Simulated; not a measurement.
# Stack of 1T-CrSSe under Ta2NS2 MXene, upper layer turned by 180° in a perpendicular field

Aim: how the stack of 1T-CrSSe under Ta2NS2 MXene, upper layer turned by 180° screens a field along its normal, and what the field does to its bands. A positive field points along +c.

Program: an electronic-structure code. Level of theory: plane-wave DFT, PBE+U-D3(BJ), built-in PAW, in the first sound run; inputs show where later runs differ. Results are calculated unless marked as measured.

**1. The structure**

The cell holds 8 atoms: 1 Se, 1 Cr, 3 S, 2 Ta and 1 N. Its edges and angles: a = 3.140 Å, b = 3.140 Å, c = 55.593 Å, α = 90.0°, β = 90.0°, γ = 120.0°. Regions: layer 1: 1T-CrSSe, 3 atoms (1 Se, 1 Cr and 1 S); layer 2: Ta2NS2 MXene, 5 atoms (2 S, 2 Ta and 1 N). Vacuum lies along c.

**2. Relaxation**

The starting cell is a guess, so the in-plane lattice and the atoms are relaxed first, with the slab cut off from its images along the normal.

input.yaml

```yaml
crystal:
  lattice:
    - [3.13979, 0.0, 0.0]
    - [-1.569895, 2.7191379025, 0.0]
    - [0.0, 0.0, 55.5926244509]
  atoms:
    - { symbol: Se, position: [0.6666666667, 0.3333333333, 0.3894401499] }
    - { symbol: Cr, position: [0.0, 0.0, 0.4198107555], spin: 3.0 }
    - { symbol: S, position: [0.3333333333, 0.6666666667, 0.4460746653] }
    - { symbol: S, position: [0.0, 0.0, 0.5000386584] }
    - { symbol: Ta, position: [0.6666666667, 0.3333333333, 0.5329093557], spin: 1.0 }
    - { symbol: "N", position: [0.3333333333, 0.6666666667, 0.5552992542] }
    - { symbol: Ta, position: [0.0, 0.0, 0.5776891528], spin: 1.0 }
    - { symbol: S, position: [0.6666666667, 0.3333333333, 0.6105598501] }
  periodic: [true, true, false]
magnetization:
  spin_polarized: true
kpoints:
  mp_grid: { grid: [12, 12, 1] }
hamiltonian:
  xc: pbe
  dispersion: d3bj
  hubbard: { sites: [{ species: Cr, l: d, u_eff: 2.0 }] }
scf:
  occupations: { method: fermi_dirac, width: 0.05 }
  convergence: { dr2_threshold: 1.0e-09 }
relax:
  f_tol: 0.004
  max_steps: 90
  cell: {}
output:
  write_potential: true
  write_density: true
  volumetric_format: npy
```

Started as:

```sh
dft run input.yaml --threads 4 --pin off --max-ram 12288MiB --backend cpu --events-out ev --progress --plain --runs-dir out
```

Numbers of over 12 decimals in the logs are rounded to 6 here.

The program printed:

```text
Warning: relax.cell: scf.convergence.dr2_threshold = 1e-9 eV is looser than the 1.60978392881e-10 eV advised for a relaxation that steers and ends on the stress (1e-10 eV for each atom of the cell: 8, times the square of relax.cell.stress_2d_tol = 0.05 N/m over 22.3 Å (the atoms' height at the walk's start and 5 Å past either face), 2.243e-2 GPa, over a crystal's default 0.05). What an SCF threshold leaves in a stress goes as its square root, and in the free energy as the threshold itself, and one threshold admits the most on a small cell: [figures from the program's tests cut] Set scf.convergence.dr2_threshold to 1.60978392881e-10 eV or tighter. [rest of the remark cut]
Se: projections on atomic orbitals take those of the free atom [Ar] 3d10 4s2 4p4, of charge +0.00 (hamiltonian.pseudopotentials.projection_atoms); the dataset's partial waves leave at most 2.3e-6 of an orbital's norm unspanned inside its sphere
Cr: projections on atomic orbitals take those of the free atom [Ne] 3s2 3p6 3d5 4s1, of charge +0.00 (hamiltonian.pseudopotentials.projection_atoms); the dataset's partial waves leave at most 7.0e-7 of an orbital's norm unspanned inside its sphere
S: projections on atomic orbitals take those of the free atom [Ne] 3s2 3p4, of charge +0.00 (hamiltonian.pseudopotentials.projection_atoms); the dataset's partial waves leave at most 1.6e-7 of an orbital's norm unspanned inside its sphere
Ta: projections on atomic orbitals take those of the free atom [Kr 4d10 4f14] 5s2 5p6 5d3 6s2, of charge +0.00 (hamiltonian.pseudopotentials.projection_atoms); the dataset's partial waves leave at most 6.0e-5 of an orbital's norm unspanned inside its sphere
N: projections on atomic orbitals take those of the free atom [He] 2s2 2p3, of charge +0.00 (hamiltonian.pseudopotentials.projection_atoms); the dataset's partial waves leave at most 9.3e-9 of an orbital's norm unspanned inside its sphere
Engine: dft, x86_64-unknown-linux-gnu
Pseudopotentials: kind: paw
Pseudopotential: Se, paw, valence charge 16, recommended cutoff 420 eV (normal), Se.paw
Pseudopotential: Cr, paw, valence charge 14, recommended cutoff 420 eV (normal), Cr.paw
Pseudopotential: S, paw, valence charge 6, recommended cutoff 420 eV (normal), S.paw
Pseudopotential: Ta, paw, valence charge 13, recommended cutoff 420 eV (normal), Ta.paw
Pseudopotential: N, paw, valence charge 5, recommended cutoff 420 eV (normal), N.paw
Functional definition: PBE
  parameter kappa = 0.804
  parameter beta = 0.066725
  exchange = pbe_x(kappa = kappa, mu = beta*pi^2/3)
  correlation = pbe_c(beta = beta)
Crystal: 8 atoms, lattice volume = 474.623 Å³
Basis set: ecut = 420 eV, 9197 PW (Γ), exchange–correlation on 48×48×750 points (8 copies of the dense FFT grid, shifted against one another)
Bands: 51, of which v1, the nominal top of the filled ones, is band 40 counted from 1 (39 counted from 0)
Symmetry: 6 space group operations
Space group: P3m1 (ITA 156), of the structure as read, at distance tolerance 7.8e-5 Å
Magnetic group: BNS 156.49 (UNI 1279), of the structure as read, at distance tolerance 7.8e-5 Å
k-points: 19 of 144 (time reversal used)
Non-local potential: Se, projectors of the file, l = 0: 2, l = 1: 2, l = 2: 3, l = 3: 1
Non-local potential: Cr, projectors of the file, l = 0: 3, l = 1: 2, l = 2: 3, l = 3: 1
Non-local potential: S, projectors of the file, l = 0: 2, l = 1: 2, l = 2: 2
Non-local potential: Ta, projectors of the file, l = 0: 3, l = 1: 2, l = 2: 2, l = 3: 1
Non-local potential: N, projectors of the file, l = 0: 2, l = 1: 2, l = 2: 1
PAW form: soft (Blöchl's): semilocal exchange-correlation on the pseudo side does not see the compensation charge
PAW one-centre angular grid: Se, 590 points (default); XC on 64 Gauss nodes
PAW one-centre angular grid: Cr, 590 points (default); XC on 64 Gauss nodes
PAW one-centre angular grid: S, 110 points (default); XC on 64 Gauss nodes
PAW one-centre angular grid: Ta, 590 points (default); XC on 64 Gauss nodes
PAW one-centre angular grid: N, 110 points (default); XC on 64 Gauss nodes
Starting moments: Σ|m| = 5 μB on 3 of 8 sites
Initial wavefunctions: pseudopotential atomic-orbital guess
Functional: x = pbe(κ = 0.804, μ = 0.219515), c = pbe(β = 0.066725)
SCF iter   1: F=—  HF=-31812.916479 eV  |F-HF|=—  |Δ(HF+E_count)|=         —  Δρ=6.03e-2 (↑6.03e-2 ↓2.76e-2)  dr2=1.45e2  dr2_m=1.95e0  M=1.518 μB ∫|m|=2.458 μB  β_m=0.30  ethr=3.10e-3  ⟨swp⟩=15.8  Hψ=13074  notcnv=0  defer=5
preconditioner: auto → none  [metal: Δε(μ)=0.025 eV  Ē_g=9.347 eV  σ=0.050 eV  W_gap=0.12  n_scr=34 (ndim 8)  ℏωp=11.4 eV  f_vac=0.710  D(μ)=3.60/eV (n_scr^D=20)  sad-step TF]
SCF iter   2: F=—  HF=-31810.894293 eV  |F-HF|=—  |Δ(HF+E_count)|=    2.02e0  Δρ=4.26e-2 (↑4.26e-2 ↓2.95e-2)  dr2=1.09e2  dr2_m=3.55e-1  M=2.173 μB ∫|m|=3.009 μB  β_m=0.30  ethr=3.10e-3  ⟨swp⟩=5.1  Hψ=5706  notcnv=0  defer=105
SCF iter   3: F=—  HF=-31816.881834 eV  |F-HF|=—  |Δ(HF+E_count)|=    5.99e0  Δρ=6.46e-2 (↑6.46e-2 ↓2.75e-2)  dr2=1.16e3  dr2_m=2.14e0  M=1.157 μB ∫|m|=1.591 μB  β_m=0.30  ethr=3.10e-3  ⟨swp⟩=5.5  Hψ=5565  notcnv=0  defer=119
SCF iter   4: F=—  HF=-31874.526757 eV  |F-HF|=—  |Δ(HF+E_count)|=    5.76e1  Δρ=9.64e-2 (↑6.80e-2 ↓9.64e-2)  dr2=9.72e3  dr2_m=1.53e0  M=0.440 μB ∫|m|=0.820 μB  β_m=0.30  ethr=3.10e-3  ⟨swp⟩=26.4  Hψ=20747  notcnv=0  defer=171
SCF iter   5: F=—  HF=-31810.072701 eV  |F-HF|=—  |Δ(HF+E_count)|=    6.45e1  Δρ=1.78e-2 (↑1.78e-2 ↓1.29e-2)  dr2=2.77e1  dr2_m=4.20e-1  M=1.767 μB ∫|m|=2.239 μB  β_m=0.30  ethr=3.10e-3  ⟨swp⟩=12.0  Hψ=11438  notcnv=0  defer=176
SCF iter   6: F=—  HF=-31808.620943 eV  |F-HF|=—  |Δ(HF+E_count)|=    1.45e0  Δρ=2.21e-2 (↑2.21e-2 ↓1.05e-2)  dr2=3.15e1  dr2_m=9.27e-1  M=2.308 μB ∫|m|=2.702 μB  β_m=0.30  ethr=3.10e-3  ⟨swp⟩=8.5  Hψ=5823  notcnv=0  defer=149
SCF iter   7: F=—  HF=-31809.697743 eV  |F-HF|=—  |Δ(HF+E_count)|=    1.08e0  Δρ=1.73e-2 (↑1.73e-2 ↓1.61e-2)  dr2=8.60e1  dr2_m=2.45e-2  M=1.495 μB ∫|m|=2.266 μB  β_m=0.30  ethr=3.10e-3  ⟨swp⟩=9.2  Hψ=6150  notcnv=0  defer=173
SCF iter   8: F=—  HF=-31808.328110 eV  |F-HF|=—  |Δ(HF+E_count)|=    1.37e0  Δρ=1.27e-2 (↑1.27e-2 ↓1.15e-2)  dr2=3.72e0  dr2_m=5.39e-1  M=2.271 μB ∫|m|=2.804 μB  β_m=0.30  ethr=3.10e-3  ⟨swp⟩=8.6  Hψ=5713  notcnv=0  defer=140
SCF iter   9: F=—  HF=-31808.267273 eV  |F-HF|=—  |Δ(HF+E_count)|=   6.08e-2  Δρ=1.58e-2 (↑1.58e-2 ↓7.98e-3)  dr2=2.46e0  dr2_m=5.79e-1  M=2.520 μB ∫|m|=3.020 μB  β_m=0.30  ethr=3.10e-3  ⟨swp⟩=4.9  Hψ=3186  notcnv=0  defer=109
[...]
SCF iter  30: F=—  HF=-31809.479040 eV  |F-HF|=—  |Δ(HF+E_count)|=   2.35e-6  Δρ=2.84e-5 (↑2.84e-5 ↓8.69e-6)  dr2=3.47e-5  dr2_m=1.02e-6  M=2.444 μB ∫|m|=3.552 μB  β_m=0.18  ethr=1.64e-8  ⟨swp⟩=2.9  Hψ=2937  notcnv=0  defer=107  recentre
SCF iter  31: F=—  HF=-31809.479039 eV  |F-HF|=—  |Δ(HF+E_count)|=   4.75e-7  Δρ=1.07e-5 (↑1.07e-5 ↓1.07e-5)  dr2=2.33e-5  dr2_m=2.99e-7  M=2.443 μB ∫|m|=3.552 μB  β_m=0.16  ethr=1.64e-8  ⟨swp⟩=2.5  Hψ=2321  notcnv=0  defer=107
SCF iter  32: F=—  HF=-31809.479041 eV  |F-HF|=—  |Δ(HF+E_count)|=   1.32e-6  Δρ=5.40e-6 (↑5.40e-6 ↓5.08e-6)  dr2=1.68e-6  dr2_m=6.59e-8  M=2.443 μB ∫|m|=3.552 μB  β_m=0.16  ethr=1.64e-8  ⟨swp⟩=1.3  Hψ=1955  notcnv=0  defer=107
SCF iter  33: F=—  HF=-31809.479042 eV  |F-HF|=—  |Δ(HF+E_count)|=   1.24e-6  Δρ=3.00e-6 (↑3.00e-6 ↓2.91e-6)  dr2=1.02e-7  dr2_m=2.44e-8  M=2.443 μB ∫|m|=3.552 μB  β_m=0.27  ethr=2.12e-9  ⟨swp⟩=2.8  Hψ=3053  notcnv=0  defer=111
SCF iter  34: F=—  HF=-31809.479042 eV  |F-HF|=—  |Δ(HF+E_count)|=   1.39e-7  Δρ=2.74e-6 (↑2.74e-6 ↓1.77e-6)  dr2=2.76e-7  dr2_m=1.57e-8  M=2.443 μB ∫|m|=3.553 μB  β_m=0.27  ethr=1.30e-10  ⟨swp⟩=3.2  Hψ=3887  notcnv=0  defer=111
SCF iter  35: F=—  HF=-31809.479042 eV  |F-HF|=—  |Δ(HF+E_count)|=   3.61e-8  Δρ=1.94e-6 (↑1.94e-6 ↓1.61e-6)  dr2=9.95e-7  dr2_m=6.06e-9  M=2.443 μB ∫|m|=3.553 μB  β_m=0.21  ethr=1.30e-10  ⟨swp⟩=2.9  Hψ=2928  notcnv=0  defer=111  recentre
SCF iter  36: F=—  HF=-31809.479042 eV  |F-HF|=—  |Δ(HF+E_count)|=   6.36e-8  Δρ=1.52e-6 (↑1.52e-6 ↓9.71e-7)  dr2=6.83e-7  dr2_m=4.43e-9  M=2.444 μB ∫|m|=3.553 μB  β_m=0.16  ethr=1.30e-10  ⟨swp⟩=2.8  Hψ=2603  notcnv=0  defer=111
SCF iter  37: F=—  HF=-31809.479042 eV  |F-HF|=—  |Δ(HF+E_count)|=   6.40e-9  Δρ=5.45e-7 (↑5.45e-7 ↓3.06e-7)  dr2=1.24e-9  dr2_m=6.78e-10  M=2.443 μB ∫|m|=3.553 μB  β_m=0.24  ethr=1.30e-10  ⟨swp⟩=2.3  Hψ=2209  notcnv=0  defer=111
SCF iter  38: F=—  HF=-31809.479042 eV  |F-HF|=—  |Δ(HF+E_count)|=   1.51e-9  Δρ=5.14e-7 (↑5.14e-7 ↓3.68e-7)  dr2=1.62e-8  dr2_m=4.57e-10  M=2.443 μB ∫|m|=3.553 μB  β_m=0.24  ethr=1.27e-12  ⟨swp⟩=4.5  Hψ=5612  notcnv=0
SCF iter  39: F=—  HF=-31809.479042 eV  |F-HF|=—  |Δ(HF+E_count)|=  1.75e-10  Δρ=4.17e-7 (↑4.17e-7 ↓2.25e-7)  dr2=1.91e-8  dr2_m=3.31e-10  M=2.443 μB ∫|m|=3.553 μB  β_m=0.21  ethr=1.57e-12  ⟨swp⟩=3.3  Hψ=3108  notcnv=0  defer=110
SCF iter  40: F=—  HF=-31809.479042 eV  |F-HF|=—  |Δ(HF+E_count)|=   1.03e-9  Δρ=3.27e-7 (↑3.27e-7 ↓1.66e-7)  dr2=3.21e-9  dr2_m=1.24e-10  M=2.443 μB ∫|m|=3.553 μB  β_m=0.19  ethr=1.57e-12  ⟨swp⟩=3.1  Hψ=3748  notcnv=0  defer=110
SCF iter  41: F=—  HF=-31809.479042 eV  |F-HF|=—  |Δ(HF+E_count)|=   3.26e-9  Δρ=1.55e-7 (↑1.55e-7 ↓1.42e-7)  dr2=1.00e-8  dr2_m=4.54e-11  M=2.444 μB ∫|m|=3.553 μB  β_m=0.13  ethr=1.57e-12  ⟨swp⟩=2.8  Hψ=2887  notcnv=0  defer=110  recentre
SCF iter  42: F=—  HF=-31809.479042 eV  |F-HF|=—  |Δ(HF+E_count)|=  9.53e-10  Δρ=1.80e-7 (↑1.80e-7 ↓1.07e-7)  dr2=1.91e-9  dr2_m=5.24e-11  M=2.443 μB ∫|m|=3.553 μB  β_m=0.12  ethr=1.57e-12  ⟨swp⟩=2.7  Hψ=2597  notcnv=0  defer=110
SCF iter  43: F=-31809.479042 eV  HF=-31809.479042 eV  |F-HF|=6.55e-11  |Δ(HF+E_count)|=  8.80e-10  Δρ=9.54e-8 (↑9.54e-8 ↓6.00e-8)  dr2=1.03e-10  dr2_m=1.89e-11  M=2.443 μB ∫|m|=3.553 μB  ethr=1.27e-12  ⟨swp⟩=1.8  Hψ=4492  notcnv=0
SCF 1 converged in 43 iterations: F = -31809.479042 eV  dr2 = 1.03e-10
a single-point calculation of the run's input, under the relaxation's own `scf.mixing.negative_modes` where the relaxation goes by `scf.lower_state_search: light` itself or types `scf.max_iter`, was made at the relaxed geometry, from the atoms, in 43 SCF iterations in all. It converged -0.0 meV from the relaxation's final energy, with moments (-0.22, 2.60, -0.17, -0.01, 0.00, 0.00, 0.00, 0.00 Bohr magnetons, atom by atom), which does not count as lower, and the relaxation's result stands. No further magnetic order was relaxed to its end, and one can end lower (see `relax.adjacent_minimum`).
SCF converged after 8 iterations
Magnetization: 2.4435 μB (40.7218 up, 38.2782 down)
Absolute magnetization: 3.5394 μB (∫|ρ↑−ρ↓|, with the PAW one-centre terms)
Spin contamination: 0.3853 ħ² per cell (⟨S²⟩ above its minimum at these occupations)
Per-site moments (μB) at R_I (Å): [(-0.217060, 1.051079), (2.597550, 0.954807), (-0.173507, 0.954807), (-0.00536319, 1.019534), (0.00026703, 0.915259), (-0.00121087, 0.913813), (-0.0047536, 0.913813), (-0.00166917, 1.022090)]
Free energy (F): -31809.479042 eV
Harris-Foulkes:  -31809.479042 eV  (|F-HF|=1.86e-7)
Internal energy: -31809.458234 eV  (E = F + TS)
E sigma→0 (E₀):  -31809.468638 eV
Entropy (-TS):   -0.020808 eV (-2.601 meV/atom)
Fermi energy:    -5.380817 eV
--- Per-component energies (eV) ---
  E_band       = -2259.483400
  E_kinetic    = 1647.603920
  E_local      = -566224.221897  (includes V_loc(G=0)·N_el)
  E_nonlocal   = -353.252867
  E_hartree    = 281990.985044
  E_xc         = -1033.834796
  E_vxc        = -1025.279196  (∫ρ·V_xc dr)
  E_hubbard    = 1.359014  (on-site DFT+U / exact-exchange correction)
  E_vhub       = -2.147801  (the Hubbard potential's part of the band-sum identity)
  E_paw        = -21830.470608  (= ΣΔE_a)
  E_vpaw       = -284.154055  (= ΣTr[D̂ρ^β])
  E_aug_tail   = 0.000189  (compensation charges beyond the density's cutoff)
  E_ewald      = 273995.218775
  E_disp       = -2.845011  (pairwise vdW)
  E_smearing   = -0.020808  (= −TS)
  E_closure    = 0.000000  (closes the sum)
  Σ components = -31809.479042   (vs F -31809.479042, Δ=0.00e0)
--- Forces (eV/Å), atoms counted from 1 ---
  atom   1  Se    -0.00000000    -0.00000000     0.00001019
  atom   2  Cr     0.00000000    -0.00000000    -0.00001309
  atom   3  S      0.00000000    -0.00000000     0.00007051
  atom   4  S     -0.00000000    -0.00000000    -0.00051823
  atom   5  Ta     0.00000000     0.00000000    -0.00053034
  atom   6  N      0.00000000     0.00000000    -0.00000808
  atom   7  Ta    -0.00000000    -0.00000000     0.00068324
  atom   8  S      0.00000000     0.00000000     0.00030941
  max |Σ_I F_I| component: 3.62e-6 eV/Å
--- 2D stress c σ (N/m, compression-positive) ---
        0.004698      -0.000000       0.000000
        0.000000       0.004698       0.000000
        0.000000       0.000000       0.000000
  P = ½ c Tr σ = 0.0047 N/m
--- Band table (eV; the first three rows and the last of 38) ---
  k-point 0 ↑: bands = [... 36 lower, -6.7741, -6.5308, -6.5308, -5.9753, -5.5338, -4.6091, -4.0713, -4.0713, ... 7 higher]
  k-point 1 ↑: bands = [... 36 lower, -6.9355, -6.5268, -6.0122, -5.9572, -5.3757, -4.4450, -4.2916, -4.1172, ... 7 higher]
  k-point 2 ↑: bands = [... 36 lower, -7.0839, -6.9514, -6.0728, -5.5742, -5.1324, -4.8807, -4.2981, -4.1256, ... 7 higher]
  k-point 18 ↓: bands = [... 36 lower, -7.2992, -5.5455, -5.5284, -4.8151, -2.8559, -2.8394, -2.4238, -2.3329, ... 7 higher]
  the weakly bound empty levels are not read free of the cell's end (hubbard_term)
--- Relaxed structure (13 steps of the walk, 12 accepted, 2 SCFs on fresh bases) ---
  F+E_penalty+E_count = -31809.47904209 eV   max|allowed force component| = 6.828e-4 eV/Å   (the final SCF, on the basis selected at the relaxed cell)
  cell:  # Å, volume = 523.2378 Å³
    - [3.296671, -1.1611552484891754e-17, 0]
    - [-1.648336, 2.855001, 0]
    - [0, 0, 55.5926244509]
  atoms:
    - { symbol: Se, position: [0.666667, 0.333333, 0.397319] }
    - { symbol: Cr, position: [2.257713004001108e-17, -9.251858538489115e-17, 0.427792] }
    - { symbol: S, position: [0.333333, 0.666667, 0.451487] }
    - { symbol: S, position: [1.8752872220860222e-17, -9.251858538489094e-17, 0.502184] }
    - { symbol: Ta, position: [0.666667, 0.333333, 0.530546] }
    - { symbol: N, position: [0.333333, 0.666667, 0.551059] }
    - { symbol: Ta, position: [1.3258421985000785e-17, -9.251858538489055e-17, 0.571449] }
    - { symbol: S, position: [0.666667, 0.333333, 0.599986] }
```

Elapsed: 10 min, on 4 threads of Intel Xeon Gold 6455B (Sapphire Rapids), shared host; peak memory 2 GiB.

Step by step:

```csv
step,energy less that of the first step (eV),largest force component (eV/Å),volume (Å³)
1,0.0000,2.3755,474.62
2,-0.6419,0.9522,486.21
3,-0.9702,0.6766,516.84
4,-1.0245,0.1498,520.15
5,-1.0350,0.1091,522.69
6,-1.0370,0.0221,522.65
7,-1.0373,0.0078,522.38
8,-1.0373,0.0059,522.40
9,-1.0373,0.0063,522.40
10,-1.0373,0.0038,522.40
11*,-1.0521,0.0038,522.40
12,-1.0521,0.0093,523.34
13,-1.0521,0.0050,523.25
14,-1.0521,0.0007,523.24
15*,-1.0523,0.0007,523.24
15*,-1.0523,0.0007,523.24
```

Relaxation steps marked * repeat the geometry before them on a plane-wave basis chosen anew for their cell, so energy and pressure can jump there. Relaxation step 9 was tried and not accepted.

The run keeps the 6 symmetry operations that it works with, so distortions that break them were not tested.

```csv
cell as run,before,after,change
a (Å),3.140,3.297,+5.0 %
b (Å),3.140,3.297,+5.0 %
```

The atoms that moved most (Å, along periodic axes as changes of fractional coordinates times the final cell, across vacuum about the mean position):

```csv
atom,dx,dy,dz,length
S8,0.000,0.000,-0.588,0.588
Cr2,0.000,0.000,0.444,0.444
Se1,0.000,0.000,0.438,0.438
Ta7,0.000,0.000,-0.347,0.347
S3,0.000,0.000,0.301,0.301
N6,0.000,0.000,-0.236,0.236
Ta5,0.000,0.000,-0.131,0.131
S4,0.000,0.000,0.119,0.119
```

Final coordinates:

```cif
data_structure
_symmetry_space_group_name_H-M 'P 1'
_symmetry_Int_Tables_number 1
_cell_length_a 3.2967
_cell_length_b 3.2967
_cell_length_c 55.5926
_cell_angle_alpha 90.000
_cell_angle_beta 90.000
_cell_angle_gamma 120.000
_cell_volume 523.24
loop_
_atom_site_label
_atom_site_type_symbol
_atom_site_fract_x
_atom_site_fract_y
_atom_site_fract_z
_atom_site_occupancy
Se1 Se 0.66667 0.33333 0.39732 1
Cr2 Cr 0.00000 0.00000 0.42779 1
S3 S 0.33333 0.66667 0.45149 1
S4 S 0.00000 0.00000 0.50218 1
Ta5 Ta 0.66667 0.33333 0.53055 1
N6 N 0.33333 0.66667 0.55106 1
Ta7 Ta 0.00000 0.00000 0.57145 1
S8 S 0.66667 0.33333 0.59999 1
```

Numbers from this step:

* energy at zero smearing: -31809.4686 eV
* total moment: 2.444 μB
* site moments: -0.2171, 2.598, -0.1735, -0.005363, 2.67e-4, -0.001211, -0.004754, -0.001669 μB

Site moment by atom:

```csv
atom,site moment (μB)
Se1,-0.22
Cr2,2.60
S3,-0.17
S4,-0.01
Ta5,0.00
N6,0.00
Ta7,0.00
S8,0.00
```

The lattice constant a goes from 3.140 to 3.297 Å.

(Part 1 of 4 ends here.)

[Logs are printed without paths, hosts, clocks, repeated set-up lines and the standing remarks that a program may print on its own settings, such as how far it seeks lower states.]

[Hosts, paths, dates, database ids (printed as entryN), source tags and the programs' standing remarks are cut or masked in the printed files.]

[Maps of the electrostatic potential energy from the program leave out the sawtooth potential of an applied field or a dipole correction, so their vacuum need not be flat; planar profiles and work functions include it.]
